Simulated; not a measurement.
## LaScW2N6: complex band structure

Wanted: the relaxed cell of LaScW2N6, its band edges and its decay constants. It is built by putting Sc for part of the La in the LaWN3 structure of space group R3c, with the volume rescaled by atomic radii. The parent structure comes from the Materials Project.

Main program and level: unnamed code; r2SCAN DFT, plane waves, PAW files, in the first sound run; inputs show where later runs differ.

The structure was built from a prototype and need not be the compound's stable phase.

## 1. The starting structure

Symmetry: R3, No. 146, trigonal system. The conventional cell has a = 5.558 Å, b = 5.558 Å, c = 13.609 Å, α = 90.00°, β = 90.00°, γ = 120.00°. Nearest to La lie 12 N at 2.51 to 3.07 Å. Nearest to Sc lie 12 N at 2.51 to 3.07 Å. Nearest to W lie 6 N at 1.85 to 2.15 Å. Nearest to N lie 2 W at 1.85 to 2.15 Å and 2 La at 2.51 to 3.07 Å and 2 Sc at 2.59 to 3.00 Å. Nearest to N lie 2 W at 1.85 to 2.15 Å and 2 Sc at 2.51 to 3.07 Å and 2 La at 2.59 to 3.00 Å. It derives from LaWN3. Sc for part of the La in the LaWN3 structure of space group R3c. Farther neighbours and most contacts between anions are not listed.

Coordinates:

```xyz
10
Lattice="2.7789 1.6044 4.5364 -2.7789 1.6044 4.5364 0.0000 -3.2088 4.5364" Properties=species:S:1:pos:R:3 pbc="T T T"
La    0.0000    0.0000    7.2915
Sc    0.0000    0.0000    0.4869
W     0.0000    0.0000   10.6681
W     0.0000    0.0000    3.8635
N    -0.2836   -1.6090    3.0033
N     0.2836    1.5999    5.2716
N    -1.5273   -0.5543    5.2716
N     1.2437   -1.0455    5.2716
N     1.5352    0.5589    3.0033
N    -1.2516    1.0501    3.0033
```

## 2. Relaxing the new crystal

The substituted atoms don't fit the parent's cell, so cell and atoms relax together. A small smearing keeps the run stable in case the gap closes on the way.

input.yaml

```yaml
crystal:
  lattice:
    - [2.7789072188, 1.6044028308, 4.5364359856]
    - [-2.7789072188, 1.6044028308, 4.5364359856]
    - [0.0, -3.2088056617, 4.5364359856]
  atoms:
    - { symbol: La, position: [0.53577556, 0.53577556, 0.53577556] }
    - { symbol: Sc, position: [0.03577556, 0.03577556, 0.03577556] }
    - { symbol: W, position: [0.78388625, 0.78388625, 0.78388625] }
    - { symbol: W, position: [0.28388625, 0.28388625, 0.28388625] }
    - { symbol: "N", position: [0.00251906, 0.10456864, 0.55496148] }
    - { symbol: "N", position: [0.60456864, 0.50251906, 0.05496148] }
    - { symbol: "N", position: [0.05496148, 0.60456864, 0.50251906] }
    - { symbol: "N", position: [0.50251906, 0.05496148, 0.60456864] }
    - { symbol: "N", position: [0.55496148, 0.00251906, 0.10456864] }
    - { symbol: "N", position: [0.10456864, 0.55496148, 0.00251906] }
kpoints:
  mp_grid: { grid: [6, 6, 6] }
scf:
  occupations: { method: gaussian, width: 0.03 }
hamiltonian:
  xc: r2scan
output:
  forces: true
  stress: true
relax:
  f_tol: 0.02
  max_steps: 60
  cell: {}
```

Run with:

```sh
$ dft run input.yaml --threads 2 --pin off --max-ram 4096MiB --backend cpu --events-out ev --progress --plain --runs-dir out
```

Numbers of over 12 decimals in the logs are rounded to 6 here.

What it wrote:

```text
Engine: dft, x86_64-unknown-linux-gnu
Pseudopotentials: kind: paw
Pseudopotential: La, paw, valence charge 11, recommended cutoff 500 eV (meta_gga), La.paw
Pseudopotential: Sc, paw, valence charge 11, recommended cutoff 500 eV (meta_gga), Sc.paw
Pseudopotential: W, paw, valence charge 14, recommended cutoff 500 eV (meta_gga), W.paw
Pseudopotential: N, paw, valence charge 5, recommended cutoff 500 eV (meta_gga), N.paw
Functional definition: r2SCAN
  parameter k0 = 0.174
  parameter k1 = 0.065
  parameter a1 = 4.9479
  exchange = r2scan_x(k0 = k0, k1 = k1, a1 = a1)
  correlation = r2scan_c
Crystal: 10 atoms, lattice volume = 121.354 Å³
Basis set: ecut = 500 eV, 3119 PW (Γ), exchange–correlation on 180×180×180 points (64 copies of the dense FFT grid, shifted against one another)
Bands: 50, of which v1, the nominal top of the filled ones, is band 40 counted from 1 (39 counted from 0)
Symmetry: 3 space group operations
Space group: R3 (ITA 146), of the structure as read, at distance tolerance 5.0e-5 Å
k-points: 40 of 216 (time reversal used)
Non-local potential: La, projectors of the file, l = 0: 3, l = 1: 2, l = 2: 2, l = 3: 3
Non-local potential: Sc, projectors of the file, l = 0: 3, l = 1: 2, l = 2: 3, l = 3: 1
Non-local potential: W, projectors of the file, l = 0: 3, l = 1: 2, l = 2: 2, l = 3: 1
Non-local potential: N, projectors of the file, l = 0: 2, l = 1: 2, l = 2: 1
PAW form: soft (Blöchl's): semilocal exchange-correlation on the pseudo side does not see the compensation charge
PAW frozen core: La, regenerated for the run's functional (the file was generated under x = pbe(κ = 0.804, μ = 0.219515), c = pbe(β = 0.066725))
PAW frozen core: Sc, regenerated for the run's functional (the file was generated under x = pbe(κ = 0.804, μ = 0.219515), c = pbe(β = 0.066725))
PAW frozen core: W, regenerated for the run's functional (the file was generated under x = pbe(κ = 0.804, μ = 0.219515), c = pbe(β = 0.066725))
PAW frozen core: N, regenerated for the run's functional (the file was generated under x = pbe(κ = 0.804, μ = 0.219515), c = pbe(β = 0.066725))
PAW one-centre angular grid: La, 974 points (default); XC on 160 Gauss nodes
PAW one-centre angular grid: Sc, 590 points (default); XC on 160 Gauss nodes
PAW one-centre angular grid: W, 590 points (default); XC on 160 Gauss nodes
PAW one-centre angular grid: N, 302 points (default); XC on 160 Gauss nodes
Initial density: superposition of atomic densities (neutral atoms: chi_scale 0, normalization atom), corrected by the library's trained network
Initial wavefunctions: pseudopotential atomic-orbital guess
Functional: x = r2scan, c = r2scan; τ floored in thin density (d = 2e-4 eV/Å³)
SCF iter   1: F=—  HF=-31518.539320 eV  |F-HF|=—  |Δ(HF+E_count)|=         —  Δρ=1.92e-2  dr2=6.72e-1  dr2_τ=9.50e-1  ethr=1.77e-3  ⟨swp⟩=5.6  Hψ=7542  notcnv=0  defer=13
preconditioner: auto → Resta (q_TF=auto, 2.545 Å⁻¹)  ε∞=6.6  [insulator: Δε(μ)=1.674 eV  Ē_g=10.441 eV  σ=0.030 eV  W_gap=1.00  n_scr=26 (ndim 8)  ℏωp=24.8 eV  f_vac=0.000  D(μ)=0.00/eV (n_scr^D=0)  ε∞_Penn≈6.6]
SCF iter   2: F=—  HF=-31518.670921 eV  |F-HF|=—  |Δ(HF+E_count)|=   1.32e-1  Δρ=7.34e-3  dr2=4.55e-2  dr2_τ=1.73e-2  ethr=8.40e-4  ⟨swp⟩=3.0  Hψ=3737  notcnv=0  defer=118
SCF iter   3: F=—  HF=-31518.671671 eV  |F-HF|=—  |Δ(HF+E_count)|=   7.51e-4  Δρ=3.59e-3  dr2=8.30e-3  dr2_τ=1.03e-3  ethr=5.69e-5  ⟨swp⟩=3.2  Hψ=3597  notcnv=0  defer=78
automatic band count: iteration 3 solves 49 bands in place of 50: the levels show a gap, and the empty bands left out lie too high to hold charge; the band table lists the bands solved (type scf.n_extra_bands for more)
SCF iter   4: F=—  HF=-31518.672840 eV  |F-HF|=—  |Δ(HF+E_count)|=   1.17e-3  Δρ=1.08e-3  dr2=9.45e-4  dr2_τ=3.72e-4  ethr=1.04e-5  ⟨swp⟩=2.2  Hψ=3379  notcnv=0  defer=78
SCF iter   5: F=—  HF=-31518.672966 eV  |F-HF|=—  |Δ(HF+E_count)|=   1.26e-4  Δρ=2.42e-4  dr2=6.26e-5  dr2_τ=5.17e-6  ethr=1.18e-6  ⟨swp⟩=2.1  Hψ=2885  notcnv=0  defer=78
SCF iter   6: F=—  HF=-31518.673124 eV  |F-HF|=—  |Δ(HF+E_count)|=   1.58e-4  Δρ=8.20e-5  dr2=1.06e-5  dr2_τ=6.87e-7  ethr=7.82e-8  ⟨swp⟩=2.0  Hψ=3176  notcnv=0  defer=78
SCF iter   7: F=—  HF=-31518.673123 eV  |F-HF|=—  |Δ(HF+E_count)|=   7.59e-7  Δρ=2.43e-5  dr2=1.28e-6  dr2_τ=1.46e-7  ethr=1.32e-8  ⟨swp⟩=2.0  Hψ=3402  notcnv=0  defer=78
SCF iter   8: F=—  HF=-31518.673123 eV  |F-HF|=—  |Δ(HF+E_count)|=   8.21e-8  Δρ=1.36e-5  dr2=3.33e-7  dr2_τ=1.77e-8  ethr=1.60e-9  ⟨swp⟩=2.0  Hψ=2436  notcnv=0  defer=78
SCF iter   9: F=-31518.673123 eV  HF=-31518.673123 eV  |F-HF|=1.05e-8  |Δ(HF+E_count)|=   5.54e-8  Δρ=3.38e-6  dr2=1.60e-8  dr2_τ=2.68e-9  ethr=1.25e-10  ⟨swp⟩=4.9  Hψ=6795  notcnv=0
SCF 1 converged in 9 iterations: F = -31518.673123 eV  dr2 = 1.60e-8
  greatest PAW one-centre occupation: 0.999 electrons in one spin orbital (limit 2), on the W atom at site 2 (counted from 0), in its partial waves of l = 0
relax step   1: F+E_penalty+E_count = -31518.67312263 eV  Δ(F+E_penalty+E_count) = +0.000e0 eV  max|allowed force component| = 1.665e0 eV/Å  Δτ_max = 0.0000 Å  P = +5.904 GPa  Ω = 121.354 Å³  (9 SCF iters, dr2 threshold 1.00e-7 eV, accepted)
Crystal: 10 atoms, lattice volume = 123.258 Å³
Basis set: ecut = 500 eV, 3131 PW (Γ), exchange–correlation on 180×180×180 points (64 copies of the dense FFT grid, shifted against one another)
Initial density: handed on by an earlier stage of this run
Initial wavefunctions: those handed on with the density
iter 1 solved again at ethr=1.68e-3 eV; its pass at ethr=3.10e-3 eV (dr2=1.34e0 eV) is discarded
SCF iter   1: F=—  HF=-31519.428775 eV  |F-HF|=—  |Δ(HF+E_count)|=         —  Δρ=2.31e-2  dr2=1.34e0  dr2_τ=4.76e0  ethr=1.68e-3  ⟨swp⟩=1.0  Hψ=11279  notcnv=0
automatic band count: iteration 1 solves 46 bands in place of 50: the levels show a gap, and the empty bands left out lie too high to hold charge; the band table lists the bands solved (type scf.n_extra_bands for more)
preconditioner: auto → Resta (q_TF=auto, 2.539 Å⁻¹)  ε∞=7.7  [insulator: Δε(μ)=1.663 eV  Ē_g=9.465 eV  σ=0.030 eV  W_gap=1.00  n_scr=26 (ndim 8)  ℏωp=24.6 eV  f_vac=0.000  D(μ)=0.00/eV (n_scr^D=0)  ε∞_Penn≈7.7]
SCF iter   2: F=—  HF=-31519.755005 eV  |F-HF|=—  |Δ(HF+E_count)|=   3.26e-1  Δρ=1.15e-2  dr2=1.84e-1  dr2_τ=1.41e-2  ethr=1.68e-3  ⟨swp⟩=3.6  Hψ=4646  notcnv=0  defer=22
SCF iter   3: F=—  HF=-31519.730378 eV  |F-HF|=—  |Δ(HF+E_count)|=   2.46e-2  Δρ=4.82e-3  dr2=3.61e-2  dr2_τ=2.21e-3  ethr=2.30e-4  ⟨swp⟩=3.4  Hψ=3606  notcnv=0  defer=52
[...]
SCF iter   4: F=—  HF=-31519.971751 eV  |F-HF|=—  |Δ(HF+E_count)|=   4.87e-4  Δρ=1.31e-3  dr2=1.90e-3  dr2_τ=3.76e-4  ethr=2.25e-5  ⟨swp⟩=2.0  Hψ=3214  notcnv=0  defer=53
SCF iter   5: F=—  HF=-31519.971817 eV  |F-HF|=—  |Δ(HF+E_count)|=   6.64e-5  Δρ=5.02e-4  dr2=2.19e-4  dr2_τ=3.01e-5  ethr=2.38e-6  ⟨swp⟩=2.0  Hψ=2942  notcnv=0  defer=53
SCF iter   6: F=—  HF=-31519.972037 eV  |F-HF|=—  |Δ(HF+E_count)|=   2.19e-4  Δρ=1.28e-4  dr2=2.40e-5  dr2_τ=4.76e-6  ethr=2.74e-7  ⟨swp⟩=2.1  Hψ=2856  notcnv=0  defer=53
SCF iter   7: F=—  HF=-31519.972040 eV  |F-HF|=—  |Δ(HF+E_count)|=   3.80e-6  Δρ=4.33e-5  dr2=1.68e-6  dr2_τ=2.82e-7  ethr=3.00e-8  ⟨swp⟩=2.0  Hψ=2731  notcnv=0  defer=53
SCF iter   8: F=-31519.972041 eV  HF=-31519.972042 eV  |F-HF|=6.41e-7  |Δ(HF+E_count)|=   1.08e-6  Δρ=2.43e-5  dr2=8.48e-7  dr2_τ=1.22e-7  ethr=1.25e-9  ⟨swp⟩=5.0  Hψ=7136  notcnv=0
SCF 3 converged in 8 iterations: F = -31519.972041 eV  dr2 = 8.48e-7
relax step   3: F+E_penalty+E_count = -31519.97204086 eV  Δ(F+E_penalty+E_count) = -2.433e-1 eV  max|allowed force component| = 1.056e0 eV/Å  Δτ_max = 0.1954 Å  P = +3.211 GPa  Ω = 120.800 Å³  energy of the carried Pulay correction = +2.875e-4 eV  (8 SCF iters, dr2 threshold 1.00e-6 eV, accepted)
[...]
relax step   4: F+E_penalty+E_count = -31520.02433929 eV  Δ(F+E_penalty+E_count) = -5.230e-2 eV  max|allowed force component| = 4.190e-1 eV/Å  Δτ_max = 0.0312 Å  P = -0.907 GPa  Ω = 122.984 Å³  energy of the carried Pulay correction = -8.385e-4 eV  (7 SCF iters, dr2 threshold 1.00e-6 eV, accepted)
[...]
relax step   5: F+E_penalty+E_count = -31520.02407868 eV  Δ(F+E_penalty+E_count) = +2.606e-4 eV  max|allowed force component| = 8.206e-1 eV/Å  Δτ_max = 0.0424 Å  P = +0.819 GPa  Ω = 122.599 Å³  energy of the carried Pulay correction = -6.412e-4 eV  (7 SCF iters, dr2 threshold 1.00e-6 eV, rejected (line search))
[...]
relax step   6: F+E_penalty+E_count = -31520.04373478 eV  Δ(F+E_penalty+E_count) = -1.940e-2 eV  max|allowed force component| = 1.829e-1 eV/Å  Δτ_max = 0.0206 Å  P = -0.232 GPa  Ω = 123.091 Å³  energy of the carried Pulay correction = -8.932e-4 eV  (11 SCF iters, accepted)
[...]
relax step   7: F+E_penalty+E_count = -31520.04427569 eV  Δ(F+E_penalty+E_count) = -5.409e-4 eV  max|allowed force component| = 1.262e-1 eV/Å  Δτ_max = 0.0097 Å  P = +0.071 GPa  Ω = 123.127 Å³  energy of the carried Pulay correction = -9.117e-4 eV  (5 SCF iters, dr2 threshold 1.00e-6 eV, accepted)
[...]
relax step   8: F+E_penalty+E_count = -31520.04464159 eV  Δ(F+E_penalty+E_count) = -3.659e-4 eV  max|allowed force component| = 4.010e-3 eV/Å  Δτ_max = 0.0044 Å  P = +0.011 GPa  Ω = 123.106 Å³  energy of the carried Pulay correction = -9.006e-4 eV  (5 SCF iters, dr2 threshold 9.96e-7 eV, accepted)
Initial wavefunctions: pseudopotential atomic-orbital guess (no wavefunctions were taken with the density)
iter 1 solved again at ethr=5.76e-8 eV; its pass at ethr=3.10e-3 eV (dr2=4.61e-5 eV) is discarded
SCF iter   1: F=—  HF=-31520.045594 eV  |F-HF|=—  |Δ(HF+E_count)|=         —  Δρ=9.97e-5  dr2=1.15e-6  dr2_τ=9.12e-6  ethr=5.76e-8  ⟨swp⟩=4.0  Hψ=14587  notcnv=0
preconditioner: auto → Resta (q_TF=auto, 2.539 Å⁻¹)  ε∞=6.6  [insulator: Δε(μ)=1.771 eV  Ē_g=10.413 eV  σ=0.030 eV  W_gap=1.00  n_scr=26 (ndim 8)  ℏωp=24.6 eV  f_vac=0.001  D(μ)=0.00/eV (n_scr^D=0)  ε∞_Penn≈6.6]
SCF iter   2: F=—  HF=-31520.045726 eV  |F-HF|=—  |Δ(HF+E_count)|=   1.31e-4  Δρ=5.18e-5  dr2=3.17e-7  dr2_τ=7.08e-7  ethr=1.44e-9  ⟨swp⟩=2.1  Hψ=3410  notcnv=0
SCF iter   3: F=—  HF=-31520.045729 eV  |F-HF|=—  |Δ(HF+E_count)|=   3.71e-6  Δρ=3.57e-6  dr2=1.78e-8  dr2_τ=4.03e-9  ethr=3.96e-10  ⟨swp⟩=2.0  Hψ=3329  notcnv=0
SCF iter   4: F=—  HF=-31520.045729 eV  |F-HF|=—  |Δ(HF+E_count)|=  8.29e-10  Δρ=1.41e-6  dr2=1.81e-9  dr2_τ=4.17e-10  ethr=2.22e-11  ⟨swp⟩=2.0  Hψ=3104  notcnv=0
SCF iter   5: F=—  HF=-31520.045729 eV  |F-HF|=—  |Δ(HF+E_count)|=   1.86e-9  Δρ=4.17e-7  dr2=2.61e-10  dr2_τ=3.14e-11  ethr=2.27e-12  ⟨swp⟩=2.0  Hψ=3307  notcnv=0
SCF iter   6: F=-31520.045729 eV  HF=-31520.045729 eV  |F-HF|=1.46e-11  |Δ(HF+E_count)|=  1.64e-10  Δρ=1.59e-7  dr2=2.36e-11  dr2_τ=5.34e-12  ethr=1.00e-12  ⟨swp⟩=5.0  Hψ=7347  notcnv=0
SCF 9 converged in 6 iterations: F = -31520.045729 eV  dr2 = 2.36e-11
relax step   9: F+E_penalty+E_count = -31520.04572935 eV  Δ(F+E_penalty+E_count) = -1.088e-3 eV  max|allowed force component| = 3.962e-3 eV/Å  Δτ_max = 0.0000 Å  P = +0.014 GPa  Ω = 123.106 Å³  stress off target by 1.46e-2 GPa  SCF on the basis re-selected at this cell (its energy is not comparable with the rows above)  (6 SCF iters)
basis re-selected at this cell: Δ(F+E_penalty+E_count) = -1.088e-3 eV, ΔP = +0.003 GPa vs the last step (what re-selecting the basis moved, of the pressure what is left beyond the Pulay correction that the steps carried, after the strain that the cell walked since its last selection, with what the two solves' SCF thresholds leave and, on support functions, any second-order correction that the steps lacked; it is no m [...]
SCF converged after 6 iterations
Free energy (F): -31520.045729 eV
Harris-Foulkes:  -31520.045729 eV  (|F-HF|=1.46e-11)
Internal energy: -31520.045729 eV  (E = F + TS)
E sigma→0 (E₀):  -31520.045729 eV
Fermi energy:    13.810489 eV
--- Per-component energies (eV) ---
  E_band       = -447.793536
  E_kinetic    = 2140.082891
  E_local      = -3880.646278  (includes V_loc(G=0)·N_el)
  E_nonlocal   = 442.780252
  E_hartree    = 1336.014512
  E_xc         = -1091.533126
  E_vxc        = -1332.256779  (∫ρ·V_xc dr)
  E_paw        = -24357.531720  (= ΣΔE_a)
  E_vpaw       = -562.914789  (= ΣTr[D̂ρ^β])
  E_aug_tail   = 0.000029  (compensation charges beyond the density's cutoff)
  E_vtau       = 73.132177  (kinetic-family band-sum trace: ∫τ·v_τ [+ j·A + Jᵃ·Aᵃ] dr)
  E_ewald      = -6107.689025
  E_core_change = -1.523265  (= ΣΔE_core)
  E_smearing   = -0.000000  (= −TS)
  E_closure    = -0.000000  (closes the sum)
  Σ components = -31520.045729   (vs F -31520.045729, Δ=0.00e0)
--- Forces (eV/Å), atoms counted from 1 ---
  atom   1  La    -0.00000000    -0.00000000     0.00016678
  atom   2  Sc     0.00000000     0.00000000    -0.00257458
  atom   3  W     -0.00000000     0.00000000    -0.00133192
  atom   4  W     -0.00000000     0.00000000    -0.00005939
  atom   5  N     -0.00107529    -0.00395445     0.00034939
  atom   6  N     -0.00068694    -0.00235255     0.00091580
  atom   7  N      0.00238084     0.00058137     0.00091580
  atom   8  N     -0.00169390     0.00177118     0.00091580
  atom   9  N      0.00396230     0.00104599     0.00034939
  atom  10  N     -0.00288701     0.00290846     0.00034939
  max |Σ_I F_I| component: 3.54e-6 eV/Å
--- Stress (GPa, compression-positive) ---
        0.014571      -0.000000      -0.000000
        0.000000       0.014571       0.000000
        0.000000       0.000000       0.011579
  P = ⅓ Tr σ = 0.0136 GPa (0.136 kbar)
--- Relaxed structure (8 steps of the walk, 7 accepted, 1 SCFs on fresh bases) ---
  F+E_penalty+E_count = -31520.04572935 eV   max|allowed force component| = 3.962e-3 eV/Å   (the final SCF, on the basis selected at the relaxed cell)
  cell:  # Å, volume = 123.1056 Å³
    - [2.755308, 1.590778, 4.681088]
    - [-2.755308, 1.590778, 4.681088]
    - [-5.277093016095264e-19, -3.181556, 4.681088]
  atoms:
    - { symbol: La, position: [0.535871, 0.535871, 0.535871] }
    - { symbol: Sc, position: [0.00841503, 0.00841503, 0.00841503] }
    - { symbol: W, position: [0.782499, 0.782499, 0.782499] }
    - { symbol: W, position: [0.288383, 0.288383, 0.288383] }
    - { symbol: N, position: [0.00047232, 0.110940, 0.568319] }
    - { symbol: N, position: [0.666962, 0.448987, 0.052573] }
    - { symbol: N, position: [0.052573, 0.666962, 0.448987] }
    - { symbol: N, position: [0.448987, 0.052573, 0.666962] }
    - { symbol: N, position: [0.568319, 0.00047232, 0.110940] }
    - { symbol: N, position: [0.110940, 0.568319, 0.00047232] }
```

Run time: 76 s. Hardware: 2 threads of AMD EPYC 9R45, shared host; peak memory 0.97 GiB; 2.5 min of CPU time.

The steps of the relaxation:

| step | energy less that of the first step (eV) | largest force component (eV/Å) | pressure (GPa) | volume (Å³) |
| --- | --- | --- | --- | --- |
| 1 | 0.0000 | 1.6650 | 5.90 | 121.35 |
| 2 | -1.0556 | 0.9296 | -2.00 | 123.26 |
| 3 | -1.2989 | 1.0562 | 3.21 | 120.80 |
| 4 | -1.3512 | 0.4190 | -0.91 | 122.98 |
| 5 | -1.3510 | 0.8206 | 0.82 | 122.60 |
| 6 | -1.3706 | 0.1829 | -0.23 | 123.09 |
| 7 | -1.3712 | 0.1262 | 0.07 | 123.13 |
| 8 | -1.3715 | 0.0040 | 0.01 | 123.11 |
| 9* | -1.3726 | 0.0040 | 0.01 | 123.11 |

Relaxation steps marked * repeat the geometry before them on a plane-wave basis chosen anew for their cell, so energy and pressure can jump there. Relaxation step 5 was tried and not accepted.

Forces are held to the 3 operations that the run works with; a distortion that breaks them can't arise in this run.

| conventional cell, symmetrised | before | after | change |
| --- | --- | --- | --- |
| a (Å) | 5.558 | 5.511 | -0.8 % |
| b (Å) | 5.558 | 5.511 | -0.8 % |
| c (Å) | 13.609 | 14.043 | +3.2 % |
| volume (Å³/atom) | 12.14 | 12.31 | +1.4 % |

The atoms that moved most (Å, as changes of fractional coordinates times the final cell):

| atom | dx | dy | dz | length |
| --- | --- | --- | --- | --- |
| Sc2 | 0.000 | 0.000 | -0.384 | 0.384 |
| N7 | -0.178 | 0.266 | 0.030 | 0.322 |
| N8 | -0.141 | -0.287 | 0.030 | 0.322 |
| N6 | 0.319 | 0.022 | 0.030 | 0.322 |
| N10 | -0.019 | 0.038 | 0.083 | 0.093 |
| N9 | 0.042 | -0.002 | 0.083 | 0.093 |
| N5 | -0.023 | -0.036 | 0.083 | 0.093 |
| W4 | 0.000 | 0.000 | 0.063 | 0.063 |

The relaxed structure:

```xyz
10
Lattice="2.7553 1.5908 4.6811 -2.7553 1.5908 4.6811 0.0000 -3.1816 4.6811" Properties=species:S:1:pos:R:3 pbc="T T T"
La    0.0000    0.0000    7.5254
Sc    0.0000    0.0000    0.1182
W     0.0000    0.0000   10.9888
W     0.0000    0.0000    4.0498
N    -0.3044   -1.6309    3.1819
N     0.6006    1.6080    5.4700
N    -1.6928   -0.2839    5.4700
N     1.0922   -1.3241    5.4700
N     1.5646    0.5519    3.1819
N    -1.2602    1.0790    3.1819
```

Numbers from this step:

- free energy: -31520.0457 eV
- Fermi energy: 13.81 eV
- pressure: 0.01357 GPa

The largest force component on a free atom ends at 0.0040 eV/Å.

[end of part 1 of 4]

[Logs are printed without paths, hosts, clocks, repeated set-up lines and the standing remarks that a program may print on its own settings, such as how far it seeks lower states.]

[Hosts, paths, dates, database ids (printed as entryN), source tags and the programs' standing remarks are cut or masked in the printed files.]
